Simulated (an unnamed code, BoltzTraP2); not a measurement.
# Carriers in NaCuBr2 (invented, alpha-NaFeO2 type)

Wanted: the gap, valleys, effective masses and constant-relaxation-time transport of NaCuBr2 (invented, alpha-NaFeO2 type).

Method: DFT PBEsol, scalar-relativistic, plane waves, PAW, in the unnamed code.

### Step 1. Starting point

It takes space group R-3m (No. 166, trigonal). Conventional cell: a = 4.038 Å, b = 4.038 Å, c = 19.780 Å, α = 90.00°, β = 90.00°, γ = 120.00°. Nearest to Na lie 6 Br at 2.86 Å. Cu has 6 Br at 2.86 Å nearest. Nearest to Br lie 3 Cu at 2.86 Å and 3 Na at 2.86 Å. Farther neighbours and most contacts between anions are not listed.

Coordinates:

```cif
data_structure
_symmetry_space_group_name_H-M 'P 1'
_symmetry_Int_Tables_number 1
_cell_length_a 6.9933
_cell_length_b 6.9933
_cell_length_c 6.9933
_cell_angle_alpha 33.557
_cell_angle_beta 33.557
_cell_angle_gamma 33.557
_cell_volume 93.08
loop_
_atom_site_label
_atom_site_type_symbol
_atom_site_fract_x
_atom_site_fract_y
_atom_site_fract_z
_atom_site_occupancy
Na1 Na 0.00000 0.00000 0.00000 1
Cu2 Cu 0.50000 0.50000 0.50000 1
Br3 Br 0.25000 0.25000 0.25000 1
Br4 Br 0.75000 0.75000 0.75000 1
```

### Step 2. A first look on a coarse mesh

A coarse mesh with broad smearing shows cheaply whether there is a gap and how far the cell is from rest. The later settings follow from it.

input.yaml

```yaml
crystal:
  lattice:
    - [2.01879, 1.165549, 6.59334]
    - [-2.01879, 1.165549, 6.59334]
    - [0.0, -2.331098, 6.59334]
  atoms:
    - { symbol: Na, position: [1.0, 0.0, 0.0] }
    - { symbol: Cu, position: [0.5, 0.5, 0.5] }
    - { symbol: Br, position: [0.25, 0.25, 0.25] }
    - { symbol: Br, position: [0.75, 0.75, 0.75] }
kpoints:
  mp_grid: { grid: [6, 6, 6] }
hamiltonian:
  xc: pbesol
scf:
  occupations: { method: gaussian, width: 0.1 }
output:
  forces: true
  stress: true
  eigenvalues: true
```

The run is started by

```sh
dft run input.yaml --threads 2 --pin off --max-ram 5120MiB --backend cpu --events-out ev --progress --plain --runs-dir out
```

Numbers of over 12 decimals in the logs are rounded to 6 here.

The program printed:

```text
basis.fft_grid_basis auto: the FFT boxes are laid along the combinations [[1, 0, -1], [0, 1, -1], [0, 0, 1]] of the cell's own vectors, 4.038, 4.038 and 6.993 Å long. The dense box has 27×27×48 points. Along the cell's own vectors, as sized, it would have 48×48×48, 3.16 times as many. Of the 12 symmetry operations that the crystal satisfies within crystal.symmetry.tolerance (time reversal apart; of a slab, those that [...]
Engine: dft, aarch64-unknown-linux-gnu
Pseudopotentials: kind: paw
Pseudopotential: Na, paw, valence charge 9, recommended cutoff 420 eV (normal), Na.paw
Pseudopotential: Cu, paw, valence charge 19, recommended cutoff 420 eV (normal), Cu.paw
Pseudopotential: Br, paw, valence charge 7, recommended cutoff 420 eV (normal), Br.paw
Functional definition: PBEsol
  exchange = pbesol_x
  correlation = pbesol_c
Crystal: 4 atoms, lattice volume = 93.085 Å³
Basis set: ecut = 420 eV, 1853 PW (Γ), FFT grids on a1−a3, a2−a3, a3, exchange–correlation on 54×54×96 points (8 copies of the dense FFT grid, shifted against one another)
Bands: 26, of which v1, the nominal top of the filled ones, is band 21 counted from 1 (20 counted from 0)
Symmetry: 12 space group operations
Space group: R-3m (ITA 166), of the structure as read, at distance tolerance 4.5e-5 Å
k-points: 32 of 216
Non-local potential: Na, projectors of the file, l = 0: 3, l = 1: 2, l = 2: 1
Non-local potential: Cu, projectors of the file, l = 0: 3, l = 1: 2, l = 2: 3, l = 3: 1
Non-local potential: Br, projectors of the file, l = 0: 2, l = 1: 2, l = 2: 2
PAW form: soft (Blöchl's): semilocal exchange-correlation on the pseudo side does not see the compensation charge
PAW frozen core: Na, regenerated for the run's functional, and the local potential with it (the file was generated under x = pbe(κ = 0.804, μ = 0.219515), c = pbe(β = 0.066725))
PAW frozen core: Cu, regenerated for the run's functional, and the local potential with it (the file was generated under x = pbe(κ = 0.804, μ = 0.219515), c = pbe(β = 0.066725))
PAW frozen core: Br, regenerated for the run's functional, and the local potential with it (the file was generated under x = pbe(κ = 0.804, μ = 0.219515), c = pbe(β = 0.066725))
PAW one-centre angular grid: Na, 110 points (default); XC on 64 Gauss nodes
PAW one-centre angular grid: Cu, 590 points (default); XC on 64 Gauss nodes
PAW one-centre angular grid: Br, 110 points (default); XC on 64 Gauss nodes
Initial density: superposition of atomic densities (neutral atoms: chi_scale 0, normalization atom), corrected by the library's trained network
Initial wavefunctions: pseudopotential atomic-orbital guess
Functional: x = pbesol(κ = 0.804, μ = 0.123457), c = pbesol(β = 0.046)
SCF iter   1: F=—  HF=-13540.382171 eV  |F-HF|=—  |Δ(HF+E_count)|=         —  Δρ=4.96e-3  dr2=2.06e-2  ethr=1.77e-3  ⟨swp⟩=6.0  Hψ=3549  notcnv=0
preconditioner: auto → Resta (q_TF=auto, 2.389 Å⁻¹)  ε∞=5.5  [insulator: Δε(μ)=1.006 eV  Ē_g=9.280 eV  σ=0.100 eV  W_gap=1.00  n_scr=22 (ndim 8)  ℏωp=19.6 eV  f_vac=0.016  D(μ)=0.00/eV (n_scr^D=0)  ε∞_Penn≈5.5]
SCF iter   2: F=—  HF=-13540.377897 eV  |F-HF|=—  |Δ(HF+E_count)|=   4.27e-3  Δρ=2.46e-3  dr2=8.16e-3  ethr=4.91e-5  ⟨swp⟩=2.8  Hψ=1928  notcnv=0
SCF iter   3: F=—  HF=-13540.376309 eV  |F-HF|=—  |Δ(HF+E_count)|=   1.59e-3  Δρ=1.98e-3  dr2=2.57e-3  ethr=1.94e-5  ⟨swp⟩=2.7  Hψ=1313  notcnv=0
SCF iter   4: F=—  HF=-13540.375698 eV  |F-HF|=—  |Δ(HF+E_count)|=   6.11e-4  Δρ=5.43e-4  dr2=2.19e-4  ethr=6.12e-6  ⟨swp⟩=2.2  Hψ=1146  notcnv=0
SCF iter   5: F=—  HF=-13540.375712 eV  |F-HF|=—  |Δ(HF+E_count)|=   1.41e-5  Δρ=1.37e-4  dr2=1.64e-5  ethr=5.21e-7  ⟨swp⟩=2.6  Hψ=1181  notcnv=0
SCF iter   6: F=—  HF=-13540.375699 eV  |F-HF|=—  |Δ(HF+E_count)|=   1.28e-5  Δρ=2.93e-5  dr2=8.64e-7  ethr=3.91e-8  ⟨swp⟩=2.0  Hψ=1153  notcnv=0
SCF iter   7: F=-13540.375700 eV  HF=-13540.375700 eV  |F-HF|=1.87e-8  |Δ(HF+E_count)|=   1.04e-6  Δρ=8.51e-6  dr2=4.82e-8  ethr=2.38e-10  ⟨swp⟩=8.4  Hψ=4201  notcnv=0
SCF 1 converged in 7 iterations: F = -13540.375700 eV  dr2 = 4.82e-8
  greatest PAW one-centre occupation: 1.000 electrons in one spin orbital (limit 2), on the Cu atom at site 1 (counted from 0), in its partial waves of l = 1
SCF converged after 7 iterations
Free energy (F): -13540.375700 eV
Harris-Foulkes:  -13540.375700 eV  (|F-HF|=1.87e-8)
Internal energy: -13540.375700 eV  (E = F + TS)
E sigma→0 (E₀):  -13540.375700 eV
Fermi energy:    5.792146 eV
--- Per-component energies (eV) ---
  E_band       = -748.814655
  E_kinetic    = 687.978039
  E_local      = -7743.097504  (includes V_loc(G=0)·N_el)
  E_nonlocal   = 673.377908
  E_hartree    = 3276.412337
  E_xc         = -646.395578
  E_vxc        = -367.371522  (∫ρ·V_xc dr)
  E_paw        = -6307.539969  (= ΣΔE_a)
  E_vpaw       = -552.514980  (= ΣTr[D̂ρ^β])
  E_aug_tail   = 0.000251  (compensation charges beyond the density's cutoff)
  E_ewald      = -3481.556621
  E_core_change = 0.445437  (= ΣΔE_core)
  E_smearing   = -0.000000  (= −TS)
  E_closure    = 0.000000  (closes the sum)
  Σ components = -13540.375700   (vs F -13540.375700, Δ=0.00e0)
--- Forces (eV/Å), atoms counted from 1 ---
  atom   1  Na     0.00000000    -0.00000000     0.00000000
  atom   2  Cu    -0.00000000     0.00000000     0.00000000
  atom   3  Br    -0.00000000    -0.00000000    -1.00798063
  atom   4  Br     0.00000000     0.00000000     1.00798063
  max |Σ_I F_I| component: 2.22e-16 eV/Å
--- Stress (GPa, compression-positive) ---
       -2.326591       0.000000       0.000000
        0.000000      -2.326591       0.000000
        0.000000      -0.000000      -3.140976
  P = ⅓ Tr σ = -2.5981 GPa (-25.981 kbar)
--- Band table (eV; the first three rows and the last of 32) ---
  k-point 0: bands = [... 17 lower, 4.6138, 4.6422, 5.1397, 5.1397, 6.2991, 8.9469, 11.9318, 11.9318, ... 1 higher]
  k-point 1: bands = [... 17 lower, 4.6921, 4.7169, 5.0739, 5.1080, 7.2742, 9.7785, 10.7320, 12.3338, ... 1 higher]
  k-point 2: bands = [... 17 lower, 4.7487, 4.7888, 5.0753, 5.1019, 8.0696, 9.8746, 11.3150, 11.9613, ... 1 higher]
  k-point 31: bands = [... 17 lower, 4.6154, 4.6273, 5.2006, 5.2006, 7.7820, 8.7190, 12.2086, 12.2544, ... 1 higher]
```

It took 2.1 s on 2 threads of Arm Neoverse V2, shared host; peak memory 0.38 GiB.

Reading the cycles: dr2 is the Hartree energy of the density residual (eV), the measure of convergence; HF is the Harris–Foulkes estimate of the energy, which meets the free energy F at convergence.

Numbers from this step:

```yaml
free_energy: -13540.3757 eV
pressure: -2.598 GPa
energy_per_atom: -3385.0939 eV
volume_per_atom: 23.27 Å³
vbm_k: 0, -0.5, -0.5
cbm_k: 0, 0, 0
gap_on_the_ground_state_mesh: 1.025 eV
direct_gap_on_the_ground_state_mesh: 1.159 eV
```

Force by atom:

```
atom  x (eV/Å)  y (eV/Å)  z (eV/Å)  size
 Na1      0.00      0.00      0.00  0.00
 Cu2      0.00      0.00      0.00  0.00
 Br3      0.00      0.00     -1.01  1.01
 Br4      0.00      0.00      1.01  1.01
```

The cell starts stretched (-2.6 GPa), and the mesh shows a gap of 1.03 eV.

### Step 3. Rough relaxation

The start is far from rest, so a rough relaxation on the coarse mesh comes first.

input.yaml: that of step 2 with these lines changed.

```diff
@@ -20 +20,6 @@
   eigenvalues: true
+relax:
+  adjacent_minimum: "off"
+  f_tol: 0.05
+  max_steps: 80
+  cell: { stress_tol: 0.5 }
```

The program printed:

```text
[...]
Crystal: 4 atoms, lattice volume = 93.085 Å³
Basis set: ecut = 420 eV, 1853 PW (Γ), FFT grids on a1−a3, a2−a3, a3, exchange–correlation on 54×54×96 points (8 copies of the dense FFT grid, shifted against one another)
Bands: 26, of which v1, the nominal top of the filled ones, is band 21 counted from 1 (20 counted from 0)
Symmetry: 12 space group operations
[...]
k-points: 32 of 216
[...]
SCF iter   1: F=—  HF=-13540.382171 eV  |F-HF|=—  |Δ(HF+E_count)|=         —  Δρ=4.96e-3  dr2=2.06e-2  ethr=1.77e-3  ⟨swp⟩=6.0  Hψ=3549  notcnv=0
[...]
SCF iter   7: F=-13540.375700 eV  HF=-13540.375700 eV  |F-HF|=1.87e-8  |Δ(HF+E_count)|=   1.04e-6  Δρ=8.51e-6  dr2=4.82e-8  ethr=2.38e-10  ⟨swp⟩=8.4  Hψ=4200  notcnv=0
SCF 1 converged in 7 iterations: F = -13540.375700 eV  dr2 = 4.82e-8
[...]
relax step   1: F+E_penalty+E_count = -13540.37570034 eV  Δ(F+E_penalty+E_count) = +0.000e0 eV  max|allowed force component| = 1.008e0 eV/Å  Δτ_max = 0.0000 Å  P = -2.598 GPa  Ω = 93.085 Å³  (7 SCF iters, dr2 threshold 1.00e-7 eV, accepted)
Crystal: 4 atoms, lattice volume = 89.097 Å³
Basis set: ecut = 420 eV, 1749 PW (Γ), FFT grids on a1−a3, a2−a3, a3, exchange–correlation on 54×54×96 points (8 copies of the dense FFT grid, shifted against one another)
[...]
iter 1 solved again at ethr=1.96e-4 eV; its pass at ethr=3.10e-3 eV (dr2=8.22e-2 eV) is discarded
[...]
SCF iter   8: F=-13540.676800 eV  HF=-13540.676800 eV  |F-HF|=1.59e-8  |Δ(HF+E_count)|=   1.13e-7  Δρ=7.63e-6  dr2=3.44e-8  ethr=9.52e-10  ⟨swp⟩=4.3  Hψ=2883  notcnv=0
SCF 2 converged in 8 iterations: F = -13540.676800 eV  dr2 = 3.44e-8
[...]
relax step   2: F+E_penalty+E_count = -13540.67679953 eV  Δ(F+E_penalty+E_count) = -3.011e-1 eV  max|allowed force component| = 2.061e-1 eV/Å  Δτ_max = 0.1950 Å  P = -1.233 GPa  Ω = 89.097 Å³  energy of the carried Pulay correction = +7.914e-4 eV  (8 SCF iters, dr2 threshold 4.00e-7 eV, accepted)
Crystal: 4 atoms, lattice volume = 86.337 Å³
Basis set: ecut = 420 eV, 1701 PW (Γ), FFT grids on a1−a3, a2−a3, a3, exchange–correlation on 54×54×96 points (8 copies of the dense FFT grid, shifted against one another)
[...]
SCF iter   6: F=-13540.690986 eV  HF=-13540.690986 eV  |F-HF|=2.59e-7  |Δ(HF+E_count)|=   1.70e-6  Δρ=1.82e-5  dr2=2.48e-7  ethr=9.52e-10  ⟨swp⟩=5.6  Hψ=4330  notcnv=0
SCF 3 converged in 6 iterations: F = -13540.690986 eV  dr2 = 2.48e-7
relax step   3: F+E_penalty+E_count = -13540.69098606 eV  Δ(F+E_penalty+E_count) = -1.419e-2 eV  max|allowed force component| = 1.401e-1 eV/Å  Δτ_max = 0.0544 Å  P = +0.343 GPa  Ω = 86.337 Å³  energy of the carried Pulay correction = +1.360e-3 eV  (6 SCF iters, dr2 threshold 4.00e-7 eV, accepted)
[...]
relax step   4: F+E_penalty+E_count = -13540.69427221 eV  Δ(F+E_penalty+E_count) = -3.286e-3 eV  max|allowed force component| = 4.637e-4 eV/Å  Δτ_max = 0.0221 Å  P = -0.083 GPa  Ω = 86.855 Å³  energy of the carried Pulay correction = +1.252e-3 eV  (6 SCF iters, dr2 threshold 4.00e-7 eV, accepted)
[...]
SCF iter   5: F=-13540.692821 eV  HF=-13540.692821 eV  |F-HF|=7.64e-10  |Δ(HF+E_count)|=   3.87e-8  Δρ=2.12e-6  dr2=9.31e-10  ethr=9.52e-12  ⟨swp⟩=6.5  Hψ=3689  notcnv=0
SCF 5 converged in 5 iterations: F = -13540.692821 eV  dr2 = 9.31e-10
relax step   5: F+E_penalty+E_count = -13540.69282109 eV  Δ(F+E_penalty+E_count) = +1.451e-3 eV  max|allowed force component| = 4.115e-4 eV/Å  Δτ_max = 0.0000 Å  P = -0.074 GPa  Ω = 86.855 Å³  stress off target by 1.03e-1 GPa  SCF on the basis re-selected at this cell (its energy is not comparable with the rows above)  (5 SCF iters)
basis re-selected at this cell: Δ(F+E_penalty+E_count) = +1.451e-3 eV, ΔP = +0.008 GPa vs the last step (what re-selecting the basis moved, of the pressure what is left beyond the Pulay correction that the steps carried, after the strain that the cell walked since its last selection, with what the two solves' SCF thresholds leave and, on support functions, any second-order correction that the steps lacked; it is no m [...]
SCF converged after 5 iterations
Free energy (F): -13540.692821 eV
[...]
Internal energy: -13540.692821 eV  (E = F + TS)
E sigma→0 (E₀):  -13540.692821 eV
Fermi energy:    6.948807 eV
[...]
--- Forces (eV/Å), atoms counted from 1 ---
  atom   1  Na     0.00000000    -0.00000000     0.00000000
  atom   2  Cu     0.00000000     0.00000000    -0.00000000
  atom   3  Br     0.00000000    -0.00000000    -0.00041149
  atom   4  Br     0.00000000     0.00000000     0.00041149
  max |Σ_I F_I| component: 5.42e-20 eV/Å
--- Stress (GPa, compression-positive) ---
       -0.103307       0.000000       0.000000
        0.000000      -0.103307      -0.000000
        0.000000      -0.000000      -0.015489
  P = ⅓ Tr σ = -0.0740 GPa (-0.740 kbar)
--- Band table (eV; the first three rows and the last of 32) ---
  k-point 0: bands = [... 17 lower, 5.2888, 5.4345, 6.2963, 6.2963, 7.5438, 9.7358, 12.6458, 12.6458, ... 1 higher]
  k-point 1: bands = [... 17 lower, 5.4183, 5.5182, 6.0258, 6.2219, 8.7008, 10.5644, 11.4446, 13.2397, ... 1 higher]
  k-point 2: bands = [... 17 lower, 5.4718, 5.5336, 5.9855, 6.1941, 9.5794, 10.6408, 11.9958, 12.7552, ... 1 higher]
  k-point 31: bands = [... 17 lower, 5.2903, 5.4277, 6.3448, 6.3448, 9.1061, 9.6971, 11.8224, 12.8582, ... 1 higher]
--- Relaxed structure (4 steps of the walk, 4 accepted, 1 SCFs on fresh bases) ---
  F+E_penalty+E_count = -13540.69282109 eV   max|allowed force component| = 4.115e-4 eV/Å   (the final SCF, on the basis selected at the relaxed cell)
  cell:  # Å, volume = 86.8553 Å³
    - [1.970364, 1.137590, 6.458220]
    - [-1.970364, 1.137590, 6.458220]
    - [-2.1707120181721385e-17, -2.275180, 6.458220]
  atoms:
    - { symbol: Na, position: [1.0, 0.0, -5.551115123125783e-17] }
    - { symbol: Cu, position: [0.500000, 0.500000, 0.500000] }
    - { symbol: Br, position: [0.238512, 0.238512, 0.238512] }
    - { symbol: Br, position: [0.761488, 0.761488, 0.761488] }
```

Elapsed: 11 s, on 2 threads; peak memory 0.4 GiB.

Relaxation path:

| step | energy less that of the first step (eV) | largest force component (eV/Å) | pressure (GPa) | volume (Å³) |
| --- | --- | --- | --- | --- |
| 1 | 0.0000 | 1.0080 | -2.60 | 93.08 |
| 2 | -0.3011 | 0.2061 | -1.23 | 89.10 |
| 3 | -0.3153 | 0.1401 | 0.34 | 86.34 |
| 4 | -0.3186 | 0.0005 | -0.08 | 86.86 |
| 5* | -0.3171 | 0.0004 | -0.07 | 86.86 |

Relaxation steps marked * repeat the geometry before them on a plane-wave basis chosen anew for their cell, so energy and pressure can jump there.

Forces are held to the 12 operations that the run works with; a distortion that breaks them can't arise in this run.

| conventional cell, symmetrised | before | after | change |
| --- | --- | --- | --- |
| a (Å) | 4.038 | 3.941 | -2.4 % |
| b (Å) | 4.038 | 3.941 | -2.4 % |
| c (Å) | 19.780 | 19.375 | -2.0 % |
| volume (Å³/atom) | 23.27 | 21.71 | -6.7 % |

The atoms that moved most (Å, as changes of fractional coordinates times the final cell):

```csv
atom,dx,dy,dz,length
Br3,0.000,0.000,-0.223,0.223
Br4,0.000,0.000,0.223,0.223
```

Numbers from this step:

```yaml
free_energy: -13540.6928 eV
pressure: -0.07403 GPa
energy_per_atom: -3385.1732 eV
volume_per_atom: 21.71 Å³
vbm_k: -0.5, -0.5, -0.5
gap_on_the_ground_state_mesh: 1.199 eV
direct_gap_on_the_ground_state_mesh: 1.248 eV
```

The relaxation ends with a largest force component of 4.1e-4 eV/Å and a pressure of -0.07 GPa.

### Step 4. Relaxing the structure

Band edges move by tens of meV for each per cent of volume, so cell and ions are relaxed before anything is read from the bands.

input.yaml

```yaml
crystal:
  lattice:
    - [1.970363544, 1.1375899225, 6.4582197334]
    - [-1.970363544, 1.1375899225, 6.4582197334]
    - [0.0, -2.2751798451, 6.4582197334]
  atoms:
    - { symbol: Na, position: [1.0, 0.0, 0.0] }
    - { symbol: Cu, position: [0.5, 0.5, 0.5] }
    - { symbol: Br, position: [0.2385117407, 0.2385117407, 0.2385117407] }
    - { symbol: Br, position: [0.7614882593, 0.7614882593, 0.7614882593] }
kpoints:
  mp_grid: { grid: [9, 9, 9] }
hamiltonian:
  xc: pbesol
scf:
  occupations: { method: gaussian, width: 0.02 }
output:
  forces: true
  stress: true
  eigenvalues: true
relax:
  adjacent_minimum: "off"
  f_tol: 0.005
  max_steps: 80
  cell: { stress_tol: 0.05 }
```

The program printed:

```text
[...]
Crystal: 4 atoms, lattice volume = 86.855 Å³
Basis set: ecut = 420 eV, 1731 PW (Γ), FFT grids on a1−a3, a2−a3, a3, exchange–correlation on 54×54×96 points (8 copies of the dense FFT grid, shifted against one another)
Bands: 26, of which v1, the nominal top of the filled ones, is band 21 counted from 1 (20 counted from 0)
Symmetry: 12 space group operations
[...]
--- Relaxed structure (2 steps of the walk, 2 accepted, 1 SCFs on fresh bases) ---
[...]
cell:  # Å, volume = 86.7090 Å³
    - [1.967950, 1.136197, 6.463167]
    - [-1.967950, 1.136197, 6.463167]
    - [0, -2.272393, 6.463167]
  atoms:
    - { symbol: Na, position: [1.0, 1.1102230246251565e-16, 0.0] }
    - { symbol: Cu, position: [0.500000, 0.500000, 0.500000] }
    - { symbol: Br, position: [0.238538, 0.238538, 0.238538] }
    - { symbol: Br, position: [0.761462, 0.761462, 0.761462] }
[key lines of the parts left out:]
SCF converged after 6 iterations
Free energy (F): -13540.693738 eV
Fermi energy:    6.966793 eV
P = ⅓ Tr σ = -0.0155 GPa (-0.155 kbar)
```

Run time: 15 s. Hardware: 2 threads; peak memory 0.47 GiB; 30 s of CPU time.

Relaxation path:

| step | energy less that of the first step (eV) | largest force component (eV/Å) | pressure (GPa) | volume (Å³) |
| --- | --- | --- | --- | --- |
| 1 | 0.0000 | 0.0014 | -0.08 | 86.86 |
| 2 | -0.0001 | 0.0021 | -0.02 | 86.71 |
| 3* | -0.0001 | 0.0021 | -0.02 | 86.71 |

Relaxation steps marked * repeat the geometry before them on a plane-wave basis chosen anew for their cell, so energy and pressure can jump there.

The run keeps the 12 symmetry operations that it works with, so distortions that break them were not tested.

```csv
"conventional cell, symmetrised",before,after,change
a (Å),3.941,3.936,-0.1 %
b (Å),3.941,3.936,-0.1 %
c (Å),19.375,19.389,+0.1 %
volume (Å³/atom),21.71,21.68,-0.2 %
```

Final coordinates:

```xyz
4
Lattice="1.9680 1.1362 6.4632 -1.9680 1.1362 6.4632 0.0000 -2.2724 6.4632" Properties=species:S:1:pos:R:3 pbc="T T T"
Na    1.9680    1.1362    6.4632
Cu    0.0000    0.0000    9.6947
Br    0.0000    0.0000    4.6251
Br    0.0000    0.0000   14.7644
```

This step gave:

```
free energy                         : -13540.6937 eV
pressure                            : -0.01546 GPa
energy per atom                     : -3385.1734 eV
volume per atom                     : 21.68 Å³
VBM k                               : 0.4444, 0.4444, 0.4444
gap on the ground-state mesh        : 1.205 eV
direct gap on the ground-state mesh : 1.253 eV
```

The cell shrank by 0.2 % in volume.

(Continued in part 2 of 4.)

[Launcher and loader lines and one remark on files are left out of these logs.]

[Logs are printed without paths, hosts, clocks, repeated set-up lines and the standing remarks that a program may print on its own settings, such as how far it seeks lower states.]

[Hosts, paths, dates, database ids (printed as entryN), source tags and the programs' standing remarks are cut or masked in the printed files.]
